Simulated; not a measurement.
# TaN/SiC/TaC: conductance against the thickness of the layer, part 6 of 7

How fast does the current through TaN/SiC/TaC fall with each added layer? The lower electrode is TaN rock salt(111), the upper one TaC rock salt(111); the barrier is SiC wurtzite(0001) (whole bilayers). In the first transport cell, after relaxation, the nearest pair of electrode and barrier is Ta–C at 2.12 Å, along the normal, at the lower face and C–Si at 1.87 Å, along the normal, at the upper one. All share a net of side 3.108 Å, which strains the lower electrode by -0.6 %, the upper one by -1.9 % and the barrier by +0.6 %, against typed lattice constants near PBE's. The first steps treat the bulk electrodes alone.

PBE DFT, plane waves, PAW files (the session's first sound run).

So far, transmission at the Fermi level (a spin, zone mean): step 5 (T(E) of the junction) 0.00578; step 6 (conductance, atomic planes in the barrier 4, gap between the electrodes 7.15 Å) 0.0541; step 7 (conductance on a fine mesh, 38 atoms) 0.00625; step 9 (conductance, atomic planes in the barrier 16, gap between the electrodes 22.35 Å) 2.6e-5.

## Step 12: A check of the settings, 38 atoms: output.transmission.kmesh = [18, 18]

This step: PBE DFT, plane waves, PAW files; ballistic transmission by layer matching between semi-infinite leads; changed: output.transmission.kmesh = [18, 18].

System of this step: TaN/SiC/TaC. The cell holds 38 atoms: 15 Ta, 7 N, 12 C and 4 Si. Its edges and angles: a = 3.108 Å, b = 3.108 Å, c = 62.413 Å, α = 90.0°, β = 90.0°, γ = 120.0°. Regions: left electrode, 15 atoms (8 Ta and 7 N); barrier, 8 atoms (4 C and 4 Si); right electrode, 15 atoms (8 C and 7 Ta). Vacuum lies along c.

It is meant to test whether the mesh across the current is converged. Where the input is shown as a difference, that is against the step before, not the twin.

File input.yaml:

```yaml
crystal:
  lattice:
    - [3.108, 0.0, 0.0]
    - [-1.554, 2.691606955, 0.0]
    - [0.0, 0.0, 62.4133010212]
  atoms:
    - { symbol: Ta, position: [0.33333333, 0.66666667, 0.1121555804] }
    - { symbol: "N", position: [0.66666667, 0.33333333, 0.1327032446] }
    - { symbol: Ta, position: [0.0, 0.0, 0.1532509087] }
    - { symbol: "N", position: [0.33333333, 0.66666667, 0.1737985729] }
    - { symbol: Ta, position: [0.66666667, 0.33333333, 0.1943462371] }
    - { symbol: "N", position: [0.0, 0.0, 0.2148939013] }
    - { symbol: Ta, position: [0.33333333, 0.66666667, 0.2354415654] }
    - { symbol: "N", position: [0.66666667, 0.33333333, 0.2559892296] }
    - { symbol: Ta, position: [0.0, 0.0, 0.2765368938] }
    - { symbol: "N", position: [0.33333333, 0.66666667, 0.297084558] }
    - { symbol: Ta, position: [0.66666667, 0.33333333, 0.3176322221] }
    - { symbol: "N", position: [0.0, 0.0, 0.3381798863] }
    - { symbol: Ta, position: [0.33333333, 0.66666667, 0.3587275505] }
    - { symbol: "N", position: [0.66666667, 0.33333333, 0.3792752146] }
    - { symbol: Ta, position: [0.0, 0.0, 0.4009127297] }
    - { symbol: C, position: [0.0, 0.0, 0.434903833] }
    - { symbol: Si, position: [0.33333333, 0.66666667, 0.4444685438] }
    - { symbol: C, position: [0.33333333, 0.66666667, 0.4752001456] }
    - { symbol: Si, position: [0.0, 0.0, 0.4852444684] }
    - { symbol: C, position: [0.0, 0.0, 0.5157626789] }
    - { symbol: Si, position: [0.33333333, 0.66666667, 0.5259518996] }
    - { symbol: C, position: [0.33333333, 0.66666667, 0.556426653] }
    - { symbol: Si, position: [0.0, 0.0, 0.5667195208] }
    - { symbol: C, position: [0.0, 0.0, 0.5966314137] }
    - { symbol: Ta, position: [0.33333333, 0.66666667, 0.615201828] }
    - { symbol: C, position: [0.66666667, 0.33333333, 0.636174335] }
    - { symbol: Ta, position: [0.0, 0.0, 0.6571468421] }
    - { symbol: C, position: [0.33333333, 0.66666667, 0.6781193491] }
    - { symbol: Ta, position: [0.66666667, 0.33333333, 0.6990918562] }
    - { symbol: C, position: [0.0, 0.0, 0.7200643632] }
    - { symbol: Ta, position: [0.33333333, 0.66666667, 0.7410368703] }
    - { symbol: C, position: [0.66666667, 0.33333333, 0.7620093773] }
    - { symbol: Ta, position: [0.0, 0.0, 0.7829818844] }
    - { symbol: C, position: [0.33333333, 0.66666667, 0.8039543914] }
    - { symbol: Ta, position: [0.66666667, 0.33333333, 0.8249268985] }
    - { symbol: C, position: [0.0, 0.0, 0.8458994055] }
    - { symbol: Ta, position: [0.33333333, 0.66666667, 0.8668719126] }
    - { symbol: C, position: [0.66666667, 0.33333333, 0.8878444196] }
kpoints:
  mp_grid: { grid: [12, 12, 1] }
scf:
  occupations: { method: fermi_dirac, width: 0.1 }
  max_iter: 150
hamiltonian:
  xc: pbe
output:
  transmission:
    kmesh: [18, 18]
    e_range: [-4, 2]
    de: 0.1
    leads: [[6, 8], [30, 32]]
  dos: { projected: true, e_range: [-6, 5], de: 0.05 }
  write_potential: true
  write_density: true
  volumetric_format: npy
```

Run with:

```
$ dft run input.yaml --threads 4 --pin off --max-ram 12288MiB --backend cpu --events-out ev --progress --plain --runs-dir out
```

Numbers of over 12 decimals in the logs are rounded to 6 here.

The program printed:

```text
[...]
Crystal: 38 atoms, lattice volume = 522.119 Å³
Basis set: ecut = 420 eV, 10145 PW (Γ)
Bands: 185, of which v1, the nominal top of the filled ones, is band 147 counted from 1 (146 counted from 0)
Symmetry: 6 space group operations
[...]
k-points: 19 of 144 (time reversal used)
[...]
SCF iter   1: F=—  HF=-157242.037345 eV  |F-HF|=—  |Δ(HF+E_count)|=         —  Δρ=1.43e-2  dr2=9.20e1  ethr=1.77e-3  ⟨swp⟩=7.6  Hψ=17084  notcnv=0  defer=11
[...]
SCF iter  11: F=-157241.361119 eV  HF=-157241.361119 eV  |F-HF|=9.95e-9  |Δ(HF+E_count)|=   4.89e-9  Δρ=1.06e-6  dr2=1.61e-8  ethr=3.40e-11  ⟨swp⟩=3.1  Hψ=6144  notcnv=0
SCF 1 converged in 11 iterations: F = -157241.361119 eV  dr2 = 1.61e-8
[...]
transmission: 227 of 2257 steps passed
transmission: 455 of 2257 steps passed
[...]
transmission: 2257 of 2257 steps passed
[...]
SCF converged after 11 iterations
Free energy (F): -157241.361119 eV
[...]
Internal energy: -157240.908378 eV  (E = F + TS)
E sigma→0 (E₀):  -157241.134748 eV
Entropy (-TS):   -0.452741 eV (-11.914 meV/atom)
Fermi energy:    13.176061 eV
[...]
--- Band table (eV; the first three rows and the last of 19) ---
  k-point 0: bands = [... 143 lower, 12.7578, 12.8070, 12.8070, 12.8454, 12.8454, 12.9079, 12.9079, 12.9903, ... 34 higher]
  k-point 1: bands = [... 143 lower, 12.4472, 12.4890, 12.5136, 12.6931, 12.7442, 12.9447, 13.0335, 13.0418, ... 34 higher]
  k-point 2: bands = [... 143 lower, 12.4258, 12.5296, 12.5457, 12.6831, 12.9495, 13.0084, 13.0168, 13.0363, ... 34 higher]
  k-point 18: bands = [... 143 lower, 12.9356, 12.9697, 13.3394, 13.7099, 13.7409, 13.8258, 14.1599, 14.1657, ... 34 higher]
--- Transmission ---
  basis      : 73 plane waves across, 61 finite elements along
  points     : 37, standing for a mesh of 18 x 18
[...]
channels       : 1.833333e0 a spin
[...]
slowest decay  : 0.0292 /Å at (0.3333, 0.3333)
[...]
channels       : 1.240741e0 a spin
[...]
slowest decay  : 0.3067 /Å at (0.3333, 0.3333)
  junction   : crystal 0 to crystal 1, 17.13 to 46.13 Å
    transmission   : 5.500022e-3 a spin
[...]
```

The job ended after 3 min (4 threads of Arm Neoverse V2, shared host; peak memory 3.3 GiB).

This step gave:

* free energy: -157241.3611 eV
* Fermi energy: 13.18 eV
* transmission at the Fermi level (a spin, zone mean): 0.005500
* channels of the lower lead: 1.833
* channels of the upper lead: 1.241

One spin. The transmission, zone mean by energy, zero at the Fermi level:

energy (eV), transmission, zone mean and a bar:
```
    -4.00      0.023 ####
    -3.80      0.011 ##
    -3.70      0.038 #######
    -3.50      0.098 ##################
    -3.40      0.104 ###################
    -3.20      0.162 ##############################
    -3.00      0.093 #################
    -2.90      0.078 ##############
    -2.80      0.097 ##################
    -2.70      0.060 ###########
    -2.50      0.042 ########
    -2.40      0.039 #######
    -2.20      0.020 ###
    -2.10      0.025 #####
    -1.90      0.071 #############
    -1.80      0.098 ##################
    -1.70      0.063 ############
    -1.60      0.064 ############
    -1.40      0.092 #################
    -1.20      0.130 ########################
    -1.10      0.065 ############
    -0.90      0.121 ######################
    -0.80      0.065 ############
    -0.60      0.014 ##
    -0.40      0.010 ##
    -0.30      0.008 #
    -0.10      0.007 #
     0.00      0.006 #
     0.10      0.008 #
     0.20      0.018 ###
     0.40      0.004 
     0.50      0.002 
     0.70      0.001 
     0.90      0.001 
     1.00      0.001 
     1.20      0.001 
     1.40      0.001 
     1.50      0.001 
     1.70      0.001 
     1.80      0.002 
     2.00      0.002
```

One spin. The open channels, zone mean by energy, zero at the Fermi level:

```
energy (eV)  lower lead  upper lead
      -4.00       0.278        1.44
      -3.80       0.293        1.33
      -3.70       0.380        1.24
      -3.50       0.417        1.13
      -3.40       0.417        1.07
      -3.20       0.583       0.963
      -3.00       0.620       0.796
      -2.90       0.657       0.704
      -2.70       0.731       0.667
      -2.50       0.843       0.519
      -2.40       0.917       0.389
      -2.20        1.01       0.333
      -2.10        1.05       0.333
      -1.90        1.13       0.389
      -1.70        1.17       0.417
      -1.60        1.30       0.552
      -1.40        1.39       0.645
      -1.20        1.46       0.830
      -1.10        1.48       0.824
      -0.90        1.54       0.861
      -0.80        1.56       0.935
      -0.60        1.74        1.06
      -0.40        1.76        1.06
      -0.30        1.74        1.09
      -0.10        1.83        1.20
       0.00        1.83        1.24
       0.10        1.83        1.24
       0.20        1.80        1.26
       0.40        1.90        1.37
       0.50        1.88        1.37
       0.70        2.17        1.43
       0.90        2.08        1.64
       1.00        2.19        1.65
       1.20        2.51        1.77
       1.40        2.60        1.80
       1.50        2.73        1.75
       1.70        2.94        1.82
       1.80        3.04        1.90
       2.00        2.68        2.08
```

Transmission over k1 and k2. At 0.0000 eV from the Fermi level.

Values in units of 1e-2, 12 rows by 16 columns, each cell a mean:
```
0.2 0.9 2.0 1.2 0.2 0.3 0.9 1.5 1.5 0.3 0.1 0.1 0.1 0.1 0.1 0.1
0.7 1.7 3.1 1.9 0.5 0.5 0.5 1.2 3.4 1.9 0.9 0.3 0.1 0.0 0.1 0.1
0.1 0.2 0.5 0.5 0.3 0.2 0.2 0.2 0.4 0.5 0.4 0.2 0.1 0.1 0.1 0.1
0.5 0.2 0.4 0.4 0.1 0.0 0.1 0.1 0.1 0.1 0.4 0.4 0.2 0.4 0.2 0.1
0.4 1.3 0.9 0.4 0.1 0.1 0.3 0.5 0.4 0.2 0.1 0.3 0.5 1.4 0.8 0.1
0.1 1.3 3.3 1.5 0.2 0.1 0.3 0.7 1.0 0.6 0.2 0.1 0.4 2.1 3.2 0.5
0.2 0.2 1.3 1.5 0.4 0.2 0.1 0.3 0.6 0.6 0.3 0.1 0.2 0.5 1.6 1.2
0.5 0.1 0.4 0.7 0.4 0.5 0.2 0.1 0.1 0.2 0.2 0.1 0.1 0.5 0.4 0.6
0.1 0.1 0.1 0.1 0.1 0.2 0.4 0.4 0.2 0.1 0.1 0.1 0.3 0.5 0.4 0.1
0.5 0.1 0.1 0.0 0.1 0.4 1.0 1.9 2.0 0.5 0.4 0.5 0.5 1.7 2.0 1.1
0.2 0.1 0.1 0.1 0.1 0.1 0.2 0.7 2.9 1.8 0.6 0.3 0.3 1.6 3.0 1.1
0.1 0.1 0.3 0.3 0.1 0.4 0.3 0.1 0.2 0.5 0.6 0.4 0.1 0.7 0.6 0.2
```
Columns: k1 (b1) from -0.5 to 0.444; rows upwards: k2 (b2) from -0.5 to 0.444.

Open channels of the lower lead over k1 and k2. At 0.0000 eV from the Fermi level.

Values, 12 rows by 16 columns, each cell a mean:
```
1.00 1.00 1.33 2.00 1.63 1.78 2.00 1.41 1.00 1.00 1.00 1.30 1.67 1.67 1.15 1.00
1.07 1.67 1.56 1.63 2.00 1.56 1.85 2.00 1.07 1.67 1.44 1.30 1.30 0.56 0.85 1.59
1.96 1.74 2.00 2.30 2.48 2.33 2.33 2.33 2.89 2.00 2.00 1.85 1.85 1.56 1.07 1.89
1.37 1.74 1.78 1.63 2.56 3.00 3.00 3.00 2.96 2.52 1.78 1.48 1.85 1.56 1.07 1.30
1.07 1.74 2.00 2.00 2.56 3.00 3.00 3.00 3.00 3.00 2.78 2.19 2.00 2.00 1.22 1.00
1.00 1.07 1.33 1.93 2.85 3.00 3.00 3.00 3.00 3.00 3.00 2.85 2.67 1.78 1.07 1.00
1.00 1.00 1.33 2.00 2.00 2.44 2.93 3.00 3.00 3.00 3.00 3.00 2.44 2.00 2.00 1.41
1.00 1.00 1.11 1.63 2.00 1.56 2.11 2.93 3.00 3.00 3.00 3.00 2.44 1.56 1.85 2.00
2.00 1.78 1.22 1.81 1.63 1.78 2.00 2.00 2.96 2.67 2.67 2.67 2.48 2.11 2.00 1.41
1.41 1.78 0.78 0.78 1.70 1.56 1.85 2.00 1.70 2.00 1.78 1.63 2.19 1.67 1.85 2.00
1.00 1.00 1.11 1.33 1.33 1.11 1.00 1.00 1.07 1.74 2.00 1.85 1.85 2.00 1.22 1.00
1.00 1.00 1.11 1.63 2.00 1.33 1.00 1.00 1.00 1.07 1.33 1.48 1.85 1.56 1.07 1.00
```
Columns: k1 (b1) from -0.5 to 0.444; rows upwards: k2 (b2) from -0.5 to 0.444.

Open channels of the upper lead over k1 and k2. At 0.0000 eV from the Fermi level.

Ten even steps from '_' (0.00) to '@' (3.00):
```
----------**----------------**------
----------****----------------------
------------------------------__----
----------**----**----------**----**
--****--**----------**--****--------
----**------********------**--------
------------**********--------------
--------**--****@@@@****--**--------
------------****@@@@@@****----------
----------**--****@@@@****--**------
----------------**********----------
----------**------********------**--
----------****--**----------**--****
--**----**----------**----**--------
------__----------------------------
------------------------****--------
--------**----------------**--------
------------------------------------
```
Columns: k1 (b1) from -0.5 to 0.444; rows upwards: k2 (b2) from -0.5 to 0.444.

Projected DOS an atom over height of the atomic layer and energy from the Fermi level. Layers: Ta N Ta N Ta N Ta N Ta N Ta N Ta N Ta C Si C Si C Si C Si C Ta C Ta C Ta C Ta C Ta C Ta C Ta C; projections on atoms miss part of the total, and the computed bands can run out at the top of the range; a column is the mean of 3 neighbouring layers, the last of those left over.

Ten even steps from '0' (0.01 states/eV) to '9' (1.66 states/eV), each cell a mean:
```
6363700043533
7574500032422
7363400032322
6343400022322
4232300022211
3131300021222
3132400011214
4131300011115
4121200321215
3121211421104
3111222210004
2121242310002
1010242411112
1010132211114
1010133321113
0000132222111
0000021232232
0000021254463
0001021288782
0111121159971
2222322123331
3323311122120
```
Columns: height of the atomic layer (Å) from 8.28 to 54.8 (not evenly spaced); rows upwards: energy from the Fermi level (eV) from -6 to 2.65.

The transmission at the Fermi level, both spins, is 0.0110 against 0.0116 in the twin: a change of -5 %.

[end of part 6 of 7]

[Logs are printed without paths, hosts, clocks, repeated set-up lines and the standing remarks that a program may print on its own settings, such as how far it seeks lower states.]

[Hosts, paths, dates, database ids (printed as entryN), source tags and the programs' standing remarks are cut or masked in the printed files.]
